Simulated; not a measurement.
## One crystal, many levels of theory: SnSeS (1T monolayer)

What gap does each level of theory give for SnSeS (1T monolayer), and in what time?

Method: density functionals, hybrids and G0W0, plane waves, PAW.

## (1) The structure

The cell holds 3 atoms: 1 Sn, 1 S and 1 Se. Cell: a = 3.697 Å, b = 3.697 Å, c = 29.300 Å, α = 90.0°, β = 90.0°, γ = 120.0°. Vacuum lies along c.

Coordinates:

```cif
data_structure
_symmetry_space_group_name_H-M 'P 1'
_symmetry_Int_Tables_number 1
_cell_length_a 3.6970
_cell_length_b 3.6970
_cell_length_c 29.3000
_cell_angle_alpha 90.000
_cell_angle_beta 90.000
_cell_angle_gamma 120.000
_cell_volume 346.81
loop_
_atom_site_label
_atom_site_type_symbol
_atom_site_fract_x
_atom_site_fract_y
_atom_site_fract_z
_atom_site_occupancy
Sn1 Sn 0.00000 0.00000 0.50261 1
S2 S 0.33333 0.66667 0.55239 1
Se3 Se 0.66667 0.33333 0.44761 1
```

The structure was relaxed with PBEsol-D3(BJ). The runs that relaxed it are not among those shown. The Coulomb interaction is cut off across the vacuum.

The logs state that the PAW files were generated under PBE.

## (2) PBEsol on the 6×6×1 mesh

Levels along a band path and on the mesh show where this functional puts the band edges.

This step: DFT, PBEsol, plane waves, PAW; PAW set soft_1.

The input, input.yaml:

```yaml
crystal:
  lattice:
    - [3.6969607494, 0.0, 0.0]
    - [-1.8484803747, 3.2016619258, 0.0]
    - [0.0, 0.0, 29.3]
  atoms:
    - { symbol: Sn, position: [0.0, 0.0, 0.5026077212] }
    - { symbol: S, position: [0.3333333333, 0.6666666667, 0.5523909744] }
    - { symbol: Se, position: [0.6666666667, 0.3333333333, 0.4476090256] }
  periodic: [true, true, false]
kpoints:
  mp_grid: { grid: [6, 6, 1] }
  band_path:
    path:
      - [0, 0, 0]
      - [0.5, 0, 0]
      - [0.3333333333333, 0.3333333333333, 0]
      - [0, 0, 0]
    npoints: 10
hamiltonian:
  xc: pbesol
  pseudopotentials: { kind: paw, paw: { folder: soft_1 }, xc_functional: pbe }
scf:
  occupations: { method: fermi_dirac, width: 0.02 }
  n_extra_bands: 5
output:
  eigenvalues: true
  write_density: true
  write_potential: true
  elf: true
  volumetric_format: npy
```

On the command line:

```console
> dft run input.yaml --threads 8 --pin off --max-ram 17510MiB --backend cpu --events-out ev --progress --plain --runs-dir out
```

Numbers of over 12 decimals in the logs are rounded to 6 here.

The program printed:

```text
scf.n_extra_bands = 5 over 18 filled bands (N_el = 36.0): the run solves 23 bands
Engine: dft, aarch64-unknown-linux-gnu
Pseudopotentials: kind: paw
Pseudopotential: Sn, paw, valence charge 14, recommended cutoff 420 eV (normal), soft_1/Sn.paw
Pseudopotential: S, paw, valence charge 6, recommended cutoff 420 eV (normal), soft_1/S.paw
Pseudopotential: Se, paw, valence charge 16, recommended cutoff 420 eV (normal), soft_1/Se.paw
Functional definition: PBEsol
  exchange = pbesol_x
  correlation = pbesol_c
Crystal: 3 atoms, lattice volume = 346.807 Å³
Basis set: ecut = 420 eV, 6829 PW (Γ)
Bands: 23, of which v1, the nominal top of the filled ones, is band 18 counted from 1 (17 counted from 0)
Symmetry: 6 space group operations
Space group: P3m1 (ITA 156), of the structure as read, at distance tolerance 7.0e-5 Å
k-points: 7 of 36 (time reversal used)
Non-local potential: Sn, projectors of the file, l = 0: 2, l = 1: 2, l = 2: 2, l = 3: 1
Non-local potential: S, projectors of the file, l = 0: 2, l = 1: 2, l = 2: 1
Non-local potential: Se, projectors of the file, l = 0: 2, l = 1: 2, l = 2: 3, l = 3: 1
PAW form: soft (Blöchl's): semilocal exchange-correlation on the pseudo side does not see the compensation charge
PAW frozen core: Sn, regenerated for the run's functional, and the local potential with it (the file was generated under x = pbe(κ = 0.804, μ = 0.219515), c = pbe(β = 0.066725))
PAW frozen core: S, regenerated for the run's functional, and the local potential with it (the file was generated under x = pbe(κ = 0.804, μ = 0.219515), c = pbe(β = 0.066725))
PAW frozen core: Se, regenerated for the run's functional, and the local potential with it (the file was generated under x = pbe(κ = 0.804, μ = 0.219515), c = pbe(β = 0.066725))
PAW one-centre angular grid: Sn, 590 points (default); XC on 64 Gauss nodes
PAW one-centre angular grid: S, 110 points (default); XC on 64 Gauss nodes
PAW one-centre angular grid: Se, 590 points (default); XC on 64 Gauss nodes
Initial density: superposition of atomic densities (neutral atoms: chi_scale 0, normalization atom)
Initial wavefunctions: pseudopotential atomic-orbital guess
Functional: x = pbesol(κ = 0.804, μ = 0.123457), c = pbesol(β = 0.046)
SCF iter   1: F=—  HF=-12260.394046 eV  |F-HF|=—  |Δ(HF+E_count)|=         —  Δρ=1.57e-2  dr2=1.29e0  ethr=3.10e-3  ⟨swp⟩=17.4  Hψ=1447  notcnv=0
preconditioner: auto → none  [insulator: Δε(μ)=1.172 eV  Ē_g=15.852 eV  σ=0.020 eV  W_gap=1.00  n_scr=16 (ndim 8)  ℏωp=10.2 eV  f_vac=0.762  D(μ)=0.00/eV (n_scr^D=0)  ε∞_Penn≈1.4]
SCF iter   2: F=—  HF=-12260.118383 eV  |F-HF|=—  |Δ(HF+E_count)|=   2.76e-1  Δρ=8.18e-3  dr2=7.13e-1  ethr=3.10e-3  ⟨swp⟩=5.0  Hψ=431  notcnv=0  defer=7
SCF iter   3: F=—  HF=-12260.197619 eV  |F-HF|=—  |Δ(HF+E_count)|=   7.92e-2  Δρ=7.12e-3  dr2=1.74e0  ethr=1.98e-3  ⟨swp⟩=5.3  Hψ=317  notcnv=0  defer=7  recentre
SCF iter   4: F=—  HF=-12260.029787 eV  |F-HF|=—  |Δ(HF+E_count)|=   1.68e-1  Δρ=4.21e-3  dr2=1.88e-1  ethr=1.98e-3  ⟨swp⟩=4.4  Hψ=294  notcnv=0  defer=6
SCF iter   5: F=—  HF=-12260.008779 eV  |F-HF|=—  |Δ(HF+E_count)|=   2.10e-2  Δρ=1.78e-3  dr2=7.60e-3  ethr=5.22e-4  ⟨swp⟩=3.3  Hψ=261  notcnv=0  defer=6
SCF iter   6: F=—  HF=-12260.008030 eV  |F-HF|=—  |Δ(HF+E_count)|=   7.50e-4  Δρ=2.31e-4  dr2=2.30e-4  ethr=2.11e-5  ⟨swp⟩=3.4  Hψ=328  notcnv=0  defer=6
SCF iter   7: F=—  HF=-12260.008022 eV  |F-HF|=—  |Δ(HF+E_count)|=   7.90e-6  Δρ=8.21e-5  dr2=1.06e-5  ethr=6.39e-7  ⟨swp⟩=3.0  Hψ=288  notcnv=0  defer=6
SCF iter   8: F=—  HF=-12260.008007 eV  |F-HF|=—  |Δ(HF+E_count)|=   1.50e-5  Δρ=1.99e-5  dr2=2.43e-6  ethr=2.94e-8  ⟨swp⟩=3.3  Hψ=347  notcnv=0  defer=6
SCF iter   9: F=-12260.008006 eV  HF=-12260.008006 eV  |F-HF|=5.17e-9  |Δ(HF+E_count)|=   4.58e-7  Δρ=4.95e-6  dr2=5.33e-8  ethr=2.78e-10  ⟨swp⟩=13.4  Hψ=941  notcnv=0
SCF 1 converged in 9 iterations: F = -12260.008006 eV  dr2 = 5.33e-8
[...]
NSCF: frozen V_eff on 31 k-points
WARN: The output density's exchange-correlation potential varies sharply where the density is thin. Do not read a vacuum level from v_tot or v_xc, or from such a field of the output density. On a cell that repeats whose density bears no net charge and no dipole along the vacuum's axis use v_es (v_loc + v_h of the components); under efield.dipole_correction with no amplitude use v_es + v_field, which holds any externa [...]
SCF converged after 9 iterations
Free energy (F): -12260.008006 eV
Harris-Foulkes:  -12260.008006 eV  (|F-HF|=5.17e-9)
Internal energy: -12260.008006 eV  (E = F + TS)
E sigma→0 (E₀):  -12260.008006 eV
Fermi energy:    -5.645603 eV
--- Per-component energies (eV) ---
  E_band       = -980.390283
  E_kinetic    = 385.380309
  E_local      = -62340.012837  (includes V_loc(G=0)·N_el)
  E_nonlocal   = -170.927191
  E_hartree    = 30961.707637
  E_xc         = -296.535638
  E_vxc        = -252.460637  (∫ρ·V_xc dr)
  E_paw        = -6976.797226  (= ΣΔE_a)
  E_vpaw       = -525.779657  (= ΣTr[D̂ρ^β])
  E_aug_tail   = -0.000085  (compensation charges beyond the density's cutoff)
  E_ewald      = 26175.821784
  E_core_change = 1.355241  (= ΣΔE_core)
  E_smearing   = -0.000000  (= −TS)
  E_closure    = -0.000000  (closes the sum)
  Σ components = -12260.008006   (vs F -12260.008006, Δ=0.00e0)
--- Band table (eV; the first three rows and the last of 7) ---
  k-point 0: bands = [... 14 lower, -7.0471, -7.0471, -6.0781, -6.0781, -4.2634, -2.8130, -1.2580, -1.2580, ... 1 higher]
  k-point 1: bands = [... 14 lower, -7.5830, -7.4886, -7.2647, -6.1714, -3.6610, -2.0459, -0.9646 (-0.9646°), -0.6677, ... 1 higher]
  k-point 2: bands = [... 14 lower, -8.6083, -8.3516, -7.0431, -6.4390, -4.6533, -1.8075, -0.6120, -0.1124, ... 1 higher]
  k-point 6: bands = [... 14 lower, -9.9828, -9.7087, -7.2467, -7.0839, -4.0979, -0.7551, -0.6508, 0.7298, ... 1 higher]
  ° read free of the cell's end (the report's vacuum.weakly_bound_levels)
```

Elapsed: 3.1 s, on 8 threads of Arm Neoverse V1, shared host; peak memory 0.72 GiB.

In the SCF lines HF is the Harris–Foulkes energy and dr2 the Hartree energy of the density residual, in eV; the loop may stop once dr2 is under the threshold and the program's other checks hold. Hψ counts applications of the Hamiltonian.

Numbers from this step:

```
filled bands                    : 18
gap                             : 0.8725 eV
valence top at                  : Γ
conduction bottom at            : M
least direct gap                : 1.368 eV
cell height                     : 29.30 Å
thickness between outer atoms   : 3.070 Å
ionisation potential (top face) : 6.234 eV
electron affinity (top face)    : 5.361 eV
```

Over mesh and path the gap is 0.872 eV, from k = Γ to k = (0.500, 0.000, 0.000). The least direct gap found is 1.368 eV, at k = (0.500, 0.000, 0.000). The program's warnings for this run: xc potential rough in thin density.

## (3) PBEsol+SOC on the 6×6×1 mesh

This run has two-component orbitals with spin-orbit coupling.

This step: DFT, PBEsol with spin-orbit coupling, plane waves, PAW; PAW set soft_1.

The input, input.yaml:

```yaml
crystal:
  lattice:
    - [3.6969607494, 0.0, 0.0]
    - [-1.8484803747, 3.2016619258, 0.0]
    - [0.0, 0.0, 29.3]
  atoms:
    - { symbol: Sn, position: [0.0, 0.0, 0.5026077212] }
    - { symbol: S, position: [0.3333333333, 0.6666666667, 0.5523909744] }
    - { symbol: Se, position: [0.6666666667, 0.3333333333, 0.4476090256] }
  periodic: [true, true, false]
kpoints:
  mp_grid: { grid: [6, 6, 1] }
  band_path:
    path: [[0.0, 0.0, 0.0], [0.5, 0.0, 0.0], [0.3333333333, 0.3333333333, 0.0]]
    npoints: 1
hamiltonian:
  xc: pbesol
  pseudopotentials: { kind: paw_fr, paw: { folder: soft_1 }, xc_functional: pbe }
scf:
  occupations: { method: fermi_dirac, width: 0.02 }
  n_extra_bands: 10
magnetization:
  noncollinear: true
  spin_orbit: true
output:
  eigenvalues: true
```

The program printed:

```text
[...]
non-collinear run that drives no moment, with spin-orbit: no starting moment large enough to seed its density (crystal.atoms[].spin), no starting occupations that ask for one, no magnetisation constraint and no magnetic field, so the semilocal B_xc is pinned to zero
Crystal: 3 atoms, lattice volume = 346.807 Å³
Basis set: ecut = 420 eV, 6829 PW (Γ)
Bands: 46, of which v1, the nominal top of the filled ones, is band 36 counted from 1 (35 counted from 0)
Symmetry: 6 space group operations + 6 with time reversal
[...]
k-points: 7 of 36 (time reversal used)
Projection manifold: j_resolved (fully-relativistic pseudo-atomic orbitals)
[...]
Magnetization: |M| = 0.0000 μB,  M = (+0.0000, +0.0000, +0.0000) μB
Absolute magnetization: 0.0000 μB (∫|m|)
  site 0: m = (+0.0000, +0.0000, +0.0000) μB, |m| = 0.0000 μB  (R = 1.07 Å)
  site 1: m = (+0.0000, +0.0000, +0.0000) μB, |m| = 0.0000 μB  (R = 1.07 Å)
  site 2: m = (+0.0000, +0.0000, +0.0000) μB, |m| = 0.0000 μB  (R = 1.10 Å)
Free energy (F): -12262.259854 eV
[...]
Internal energy: -12262.259854 eV  (E = F + TS)
E sigma→0 (E₀):  -12262.259854 eV
Fermi energy:    -5.575406 eV
[...]
--- Band table (eV; the first three rows and the last of 7) ---
  k-point 0: bands = [... 32 lower, -6.2147, -6.2147, -5.9331, -5.9331, -4.2519, -4.2519, -2.8524, -2.8524, ... 6 higher]
  k-point 1: bands = [... 32 lower, -7.2731, -7.2189, -6.1647, -6.1582, -3.6800, -3.6358, -2.1198, -2.0453, ... 6 higher]
  k-point 2: bands = [... 32 lower, -7.0529, -7.0494, -6.4293, -6.4273, -4.6640, -4.6312, -1.8451, -1.8060, ... 6 higher]
  k-point 6: bands = [... 32 lower, -7.3064, -7.2035, -7.0835, -7.0639, -4.1280, -4.0569, -0.8596, -0.7541, ... 6 higher]
  ° read free of the cell's end (the report's vacuum.weakly_bound_levels)
[key lines of the parts left out:]
SCF converged after 9 iterations
```

The job ended after 8.4 s (8 threads; peak memory 1.8 GiB).

This step gave:

- gap: 0.7374 eV
- valence top at: Γ
- conduction bottom at: M
- least direct gap: 1.364 eV
- cell height: 29.30 Å
- thickness between outer atoms: 3.070 Å
- ionisation potential (top face): 6.092 eV
- electron affinity (top face): 5.354 eV

Over mesh and listed points the gap is 0.737 eV, from k = Γ to k = (0.500, 0.000, 0.000). The least direct gap found is 1.364 eV, at k = (0.500, 0.000, 0.000). PBEsol+SOC against PBEsol: 0.737 − 0.872 = −0.135 eV, with the same mesh, set of files (read in its fully relativistic form for the spin-orbit run) and cutoff, and both edges at the same k points. The spin-orbit run sees mesh and listed points alone, so its gap is an upper bound: the coupling can move an edge off these points, the more so as this crystal has no centre of inversion, and the change over the zone, its sign included where it is small, is not known.

## (4) HSE06 on the 6×6×1 mesh

HSE06 mixes in a quarter of exact exchange at short range.

This step: DFT, HSE06, plane waves, PAW; PAW set soft_1.

input.yaml, the sections that differ from step 3:

```yaml
hamiltonian:
  xc: hse06
  pseudopotentials: { kind: paw, paw: { folder: soft_1 } }
scf:
  occupations: { method: fixed }
  n_extra_bands: 5
# crystal, kpoints, output: as in step 3
# magnetization: removed
```

The program printed:

```text
[...]
davidson cushion auto → on  (no smearing: the cushion is to keep the highest requested band from converging to the state above it; pin scf.eigensolver.cushion to override)
Crystal: 3 atoms, lattice volume = 346.807 Å³
Basis set: ecut = 420 eV, 6829 PW (Γ)
Bands: 23, of which v1, the nominal top of the filled ones, is band 18 counted from 1 (17 counted from 0)
[... 1 set-up line left out ...]
[...]
k-points: 7 of 36 (time reversal used)
[...]
k-point 0: bands = [... 14 lower, -7.7053, -7.7053, -6.6125, -6.6125, -3.9111, -2.3716, -0.7535, -0.7535, ... 1 higher]
  k-point 1: bands = [... 14 lower, -8.2747, -8.1454, -7.9158, -6.7154, -3.3021, -1.6146, -0.5187, -0.1121, ... 1 higher]
  k-point 2: bands = [... 14 lower, -9.3826, -9.1036, -7.7143, -7.0096, -4.3643, -1.3520, -0.1990, 0.4864, ... 1 higher]
  k-point 6: bands = [... 14 lower, -10.8738, -10.5569, -7.9293, -7.7144, -3.7693, -0.2754, -0.1333, 1.3828, ... 1 higher]
  the weakly bound empty levels are not read free of the cell's end (exact_exchange)
[key lines of the parts left out:]
Free energy (F): -12402.623617 eV
Fermi energy:    -6.612472 eV
```

Elapsed: 39 s, on 8 threads; peak memory 5 GiB; 4.6 min of CPU time.

This step gave:

- gap: 1.649 eV
- valence top at: Γ
- conduction bottom at: M
- least direct gap: 2.195 eV
- ionisation potential (top face): 6.776 eV
- electron affinity (top face): 5.128 eV
- exact-exchange fraction: 0.25

Over mesh and listed points the gap is 1.649 eV, from k = Γ to k = (0.500, 0.000, 0.000). The least direct gap found is 2.195 eV, at k = (0.500, 0.000, 0.000). HSE06 against PBEsol: 1.649 − 0.872 = +0.777 eV, with the same mesh, files and cutoff, and both edges at the same k points.

## (5) G0W0@PBEsol, 6×6×1 mesh, 511 empty bands, screening to 75 eV, PAW set soft_1 files

G0W0 replaces the xc potential by a self-energy built once from the orbitals of the start. Levels are corrected in the window of bands that the input names, at points of the mesh.

This step: G0W0 on PBEsol, plane waves, PAW; PAW set soft_1.

The input, input.yaml:

```yaml
crystal:
  lattice:
    - [3.6969607494, 0.0, 0.0]
    - [-1.8484803747, 3.2016619258, 0.0]
    - [0.0, 0.0, 29.3]
  atoms:
    - { symbol: Sn, position: [0.0, 0.0, 0.5026077212] }
    - { symbol: S, position: [0.3333333333, 0.6666666667, 0.5523909744] }
    - { symbol: Se, position: [0.6666666667, 0.3333333333, 0.4476090256] }
  periodic: [true, true, false]
kpoints:
  mp_grid: { grid: [6, 6, 1] }
hamiltonian:
  xc: pbesol
  pseudopotentials: { kind: paw, paw: { folder: soft_1 }, xc_functional: pbe }
scf:
  occupations: { method: fixed }
  convergence: { dr2_threshold: 1.0e-10 }
gw:
  n_empty_bands: 511
  ecut_chi: 75.0
  qp_bands: [v2, c2]
  qp_kpoints: band_edges
  screening: { model: contour_deformation }
```

The program printed:

```text
[...]
Crystal: 3 atoms, lattice volume = 346.807 Å³
Basis set: ecut = 420 eV, 6829 PW (Γ)
Bands: 22, of which v1, the nominal top of the filled ones, is band 18 counted from 1 (17 counted from 0)
[... 1 set-up line left out ...]
[...]
k-points: 7 of 36 (time reversal used)
[...]
1    20     -2.0458    -7.8837    -3.7617   -12.3088  0.7698    -1.3697    -1.3823  root
[...]
6    17     -7.2466   -17.3655     2.2604   -14.5318  0.6965    -7.8336    -7.8199  root
     6    18     -7.0838   -17.2334     1.9904   -14.6667  0.7098    -7.6737    -7.6601  root
     6    19     -4.0978   -11.0314    -3.2207   -14.9762  0.7381    -3.3548    -3.3737  root
     6    20     -0.7550    -7.8769    -4.0416   -12.5893  0.7517    -0.0657    -0.0843  root
[key lines of the parts left out:]
SCF converged after 12 iterations
Free energy (F): -12260.008006 eV
Fermi energy:    -6.078010 eV
```

Elapsed: 4.4 min, on 8 threads; peak memory 8.6 GiB.

This step gave:

```yaml
bands_summed: 529
plane_waves_in_the_screening_matrix: 539
g0w0_gap_over_the_corrected_points: 1.995 eV
k_of_the_valence_top: 0, 0, 0
k_of_the_conduction_bottom: 0, -0.5, 0
starting_gap_on_the_mesh: 0.8725 eV
z_at_the_valence_top: 0.7291
z_at_the_conduction_bottom: 0.7532
least_direct_g0w0_gap_over_the_corrected_points: 2.523 eV
```

Over 6 of 7 irreducible mesh points the G0W0 gap is 1.995 eV, from k = Γ to k = (0.000, -0.500, 0.000). The PBEsol gap of this run on the mesh is 0.873 eV. The two states that bound the G0W0 gap lie that far apart at the start, so the correction of the gap is 1.995 − 0.873 = +1.122 eV.

## (6) Gap and time by level

Each gap is the least one over the points named; times are wall times on shared hosts, not benchmarks. A G0W0 time includes the run's own self-consistent start. Runs with listed points see these and the mesh alone, so an edge that moves elsewhere is missed. Rows marked * are further runs, not shown as steps, whose inputs differ from the G0W0 step on the same start in the columns given; solver thresholds can differ too. Symmetry makes (0.500, 0.000, 0.000) and (0.000, -0.500, 0.000) one point.

```
       level   mesh       files, cutoff  bands summed, screening                          points  gap (eV)  valence top       conduction bottom  least direct gap (eV)     time
      PBEsol  6×6×1  soft_1 PAW, 420 eV                        -                   mesh and path     0.872            Γ   (0.500, 0.000, 0.000)                  1.368    3.1 s
  PBEsol+SOC  6×6×1  soft_1 PAW, 420 eV                        -          mesh and listed points     0.737            Γ   (0.500, 0.000, 0.000)                  1.364    8.4 s
       HSE06  6×6×1  soft_1 PAW, 420 eV                        -          mesh and listed points     1.649            Γ   (0.500, 0.000, 0.000)                  2.195     39 s
G0W0@PBEsol*  6×6×1  soft_1 PAW, 420 eV               224, 41 eV  6 of 7 irreducible mesh points     1.959            Γ  (0.000, -0.500, 0.000)                  2.518     42 s
 G0W0@PBEsol  6×6×1  soft_1 PAW, 420 eV               529, 75 eV  6 of 7 irreducible mesh points     1.995            Γ  (0.000, -0.500, 0.000)                  2.523  4.4 min
```

## (7) Outcome

```json
{"PBEsol, over mesh and path": "0.872 eV", "PBEsol+SOC, over mesh and listed points": "0.737 eV", "HSE06, over mesh and listed points": "1.649 eV", "G0W0@PBEsol (529 bands, 6×6×1), over 6 of 7 irreducible mesh points": "1.995 eV", "known limits": "finite bands, screening cutoff and k mesh; no spin-orbit coupling in G0W0"}
```

What this shows: The rows run from 0.737 eV (PBEsol+SOC) to 1.995 eV (G0W0@PBEsol (529 bands, 6×6×1)). They differ in bands and screening cutoff of G0W0 and the points over which the gap was sought as well as in level, so only pairs that share these are like for like. PBEsol+SOC against PBEsol: 0.737 − 0.872 = −0.135 eV, with the same mesh, set of files (read in its fully relativistic form for the spin-orbit run) and cutoff, and both edges at the same k points. The spin-orbit run sees mesh and listed points alone, so its gap is an upper bound: the coupling can move an edge off these points, the more so as this crystal has no centre of inversion, and the change over the zone, its sign included where it is small, is not known. HSE06 against PBEsol: 1.649 − 0.872 = +0.777 eV, with the same mesh, files and cutoff, and both edges at the same k points. G0W0@PBEsol (529 bands, 6×6×1) moves the gap of its own start on the mesh by 1.995 − 0.873 = +1.122 eV, between the same two levels. Both edges that PBEsol shows over mesh and path lie at k points where levels were corrected. Levels at other points were not corrected, so a lower G0W0 gap elsewhere in the zone is not ruled out. What spin-orbit coupling does to the G0W0 levels was not computed, so no sum with the G0W0 gap is formed. For G0W0@PBEsol: from 224 bands and 41 eV to 529 bands and 75 eV the gap moves by 1.995 − 1.959 = +0.036 eV; bands and screening cutoff rise together, so their parts are not told apart. Two runs can't test a law of convergence, so the limit is not known. The G0W0 runs are scalar-relativistic. No pair of G0W0 runs that differ in the mesh alone is shown (6×6×1 is a supercell whose nearest images lie 22 Å apart), so the error from the mesh is not known here. G0W0 is shown with one set of atomic data (soft_1 PAW), so the error from the files is not known here.

[Paths, hosts, dates, memory and timing lines, banners, echoed tables and standing remarks are left out of the program output.]

[Logs are printed without paths, hosts, clocks, repeated set-up lines and the standing remarks that a program may print on its own settings, such as how far it seeks lower states.]

[Runs of the session that timed out or met a known fault of the program may be left out.]

[Cells called generated may have been cut or substituted from an entry of the Crystallography Open Database or the Materials Project.]

[Hosts, paths, dates, database ids (printed as entryN), source tags and the programs' standing remarks are cut or masked in the printed files.]
